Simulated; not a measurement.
## SnPt (model cell, started as zinc blende), mode at q = (0, -0.5, -0.5) of 21.0i cm⁻¹, pattern of space group no. 31: energy from the parent against largest atomic shift, fitted and tested on a withheld row

System: SnPt (model cell, started as zinc blende), mode at q = (0, -0.5, -0.5) of 21.0i cm⁻¹, pattern of space group no. 31, 2 Pt and 2 Sn in the cell. Cell as run: a = 4.177, b = 4.177, c = 5.907 Å, angles 90.0, 90.0, 90.0°, 4 atoms. From the study “SnPt (model cell, started as zinc blende): a soft mode frozen in”.

Method: DFT LDA, scalar-relativistic, plane waves, PAW. Settings shared by all rows: cutoff 420 eV, Methfessel-Paxton occupations, smearing width 0.15 eV. Each path keeps the symmetry of its pattern, so a lower phase may lie along a pattern not tried. The volume moved by more than a tenth on the k mesh of the start, so the energy gain is rough. Spin-orbit coupling is left out, which can matter for the heavy elements here. The starting cell was built on a prototype and not taken from a measurement, so the phase need not exist.

Results; the value marked ? is withheld:

```tsv
largest atomic shift (Å)	energy from the parent (meV/atom)
0	0.00
0.04	-0.18
0.08	?
0.14	-1.28
0.22	0.14
0.32	11.27
```

Q: Choose a law, fit it, and give the withheld energy from the parent (largest atomic shift = 0.08 Å).

**Law.** Measured from the parent, where it is zero, the energy is expanded in even powers of the amplitude, as for a mode whose two signs are alike. In symbols, E = c2 u² + c4 u⁴ + c6 u⁶, with energy from the parent in meV/atom.

**Fit.** Least squares on 4 rows gives c2 = -116.131, c4 = 2683.53 and c6 = -4635.22.

```tsv
largest atomic shift (Å)	computed	fit	computed − fit
0.04	-0.18	-0.179	-0.001
0.14	-1.28	-1.280	0.000
0.22	0.14	0.140	0.000
0.32	11.27	11.270	0.000
```

The quadratic term is negative, so the parent is unstable along this mode; the fit's minimum lies at u = 0.152 Å, 1.31 meV/atom down.

**Prediction.** At largest atomic shift = 0.08 Å the law predicts -0.635 meV/atom. The computed value is -0.64 meV/atom, within one unit of its last digit of the prediction. The row lies between fitted rows, so this is an interpolation.

Measured cost of this study's runs, whether or not they are used above (LDA, SnPt, cutoff 420 eV), all on 4 threads of Arm Neoverse V2, shared host:

| run | atoms | k-mesh | q-mesh | runs | wall time |
| --- | --- | --- | --- | --- | --- |
| SCF | 2 | 6×6×6 | – | 1 | 0.55 s |
| cell relaxation | 2 | 6×6×6 | – | 1 | 2.7 s |
| cell relaxation | 2 | 12×12×12 | – | 2 | 4 to 7.4 s each |
| SCF | 2 | 12×12×12 | – | 1 | 1.6 s |
| DFPT phonons | 2 | 12×12×12 | – | 1 | 14 s |
| DFPT phonons | 2 | 12×12×12 | 4×4×4 | 1 | 6.4 min |
| SCF | 8 | 6×6×6 | – | 8 | 8.2 to 9 s each |
| cell relaxation | 8 | 6×6×6 | – | 1 | 2 min |
| cell relaxation | 8 | 8×8×8 | – | 1 | 94 s |
| SCF | 4 | 10×10×6 | – | 6 | 6.4 to 13 s each |

[Logs are printed without paths, hosts, clocks, repeated set-up lines and the standing remarks that a program may print on its own settings, such as how far it seeks lower states.]

[Hosts, paths, dates, database ids (printed as entryN), source tags and the programs' standing remarks are cut or masked in the printed files.]
